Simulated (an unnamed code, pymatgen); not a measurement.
# YSi2Mo2: calculated diffraction lines

Space group I4/mmm (no. 139), a = 3.9296 Å, c = 11.1148 Å.

| site | atom | x | y | z |
| --- | --- | --- | --- | --- |
| 4d | Mo | 1/2 | 0 | 1/4 |
| 2a | Y | 0 | 0 | 0 |
| 4e | Si | 1/2 | 1/2 | 0.1071 |

A made-up structure: cell and coordinates come from a PBEsol relaxation of a made-up starting structure.

Give the powder pattern for neutrons of λ = 2.41 Å, 2θ from 0° to 90° (lines of intensity 0.5 or more; no thermal factor).

```csv
2θ (°),d (Å),I,hkl
25.046,5.5574,3.1,002
37.961,3.7049,0.6,101
51.399,2.7787,10.7,004
51.401,2.7786,0.8,110
53.104,2.6957,28.0,103
58.005,2.4853,100.0,112
75.655,1.9648,22.6,114
75.657,1.9648,56.7,200
77.041,1.9348,32.1,105
81.156,1.8525,3.5,006
81.158,1.8524,1.8,202
```

The strongest lines are 112 at 58.01°, 200 at 75.66° and 105 at 77.04°. Calculated with pymatgen: kinematic powder neutron diffraction, constant wavelength, bound coherent scattering lengths of natural elements, Lorentz factor 1/(sin² θ cos θ), nuclear scattering alone.

Intensity goes as |F|² × multiplicity × Lorentz factor, with F = Σ b exp(−B s²) × Σ exp 2πi(hx + ky + lz) over the elements, s = sin θ/λ (b in fm):

| hkl | s (Å⁻¹) | Mo: b·T × phase sum | Y: b·T × phase sum | Si: b·T × phase sum | abs F | m | L | I |
| --- | --- | --- | --- | --- | --- | --- | --- | --- |
| 112 | 0.201 | 6.71 × (4.00) | 7.75 × (2.00) | 4.15 × (0.89) | 46.1 | 8 | 4.9 | 100.0 |
| 105 | 0.258 | 6.71 × (0.00) | 7.75 × (2.00) | 4.15 × (3.90) | 31.7 | 8 | 3.3 | 32.1 |
| 202 | 0.270 | 6.71 × (-4.00) | 7.75 × (2.00) | 4.15 × (0.89) | 7.7 | 8 | 3.1 | 1.8 |

For 112, |F| is 78 % of what all atoms in phase would give; for 202 it is 13 %.

Run times and hardware (YSi2Mo2), all on 4 threads of AMD EPYC 9R14 (Zen 4), shared host:

| program | run | level | atoms | k-mesh | cutoff | wall time |
| --- | --- | --- | --- | --- | --- | --- |
| pymatgen | neutron powder pattern | – | – | – | – | 1.1 s |
| unnamed code | cell relaxation | PBEsol | 5 | 9×9×9 | 420 eV | 14 s |

[Logs are printed without paths, hosts, clocks, repeated set-up lines and the standing remarks that a program may print on its own settings, such as how far it seeks lower states.]

[A formula made up here can match a known compound.]
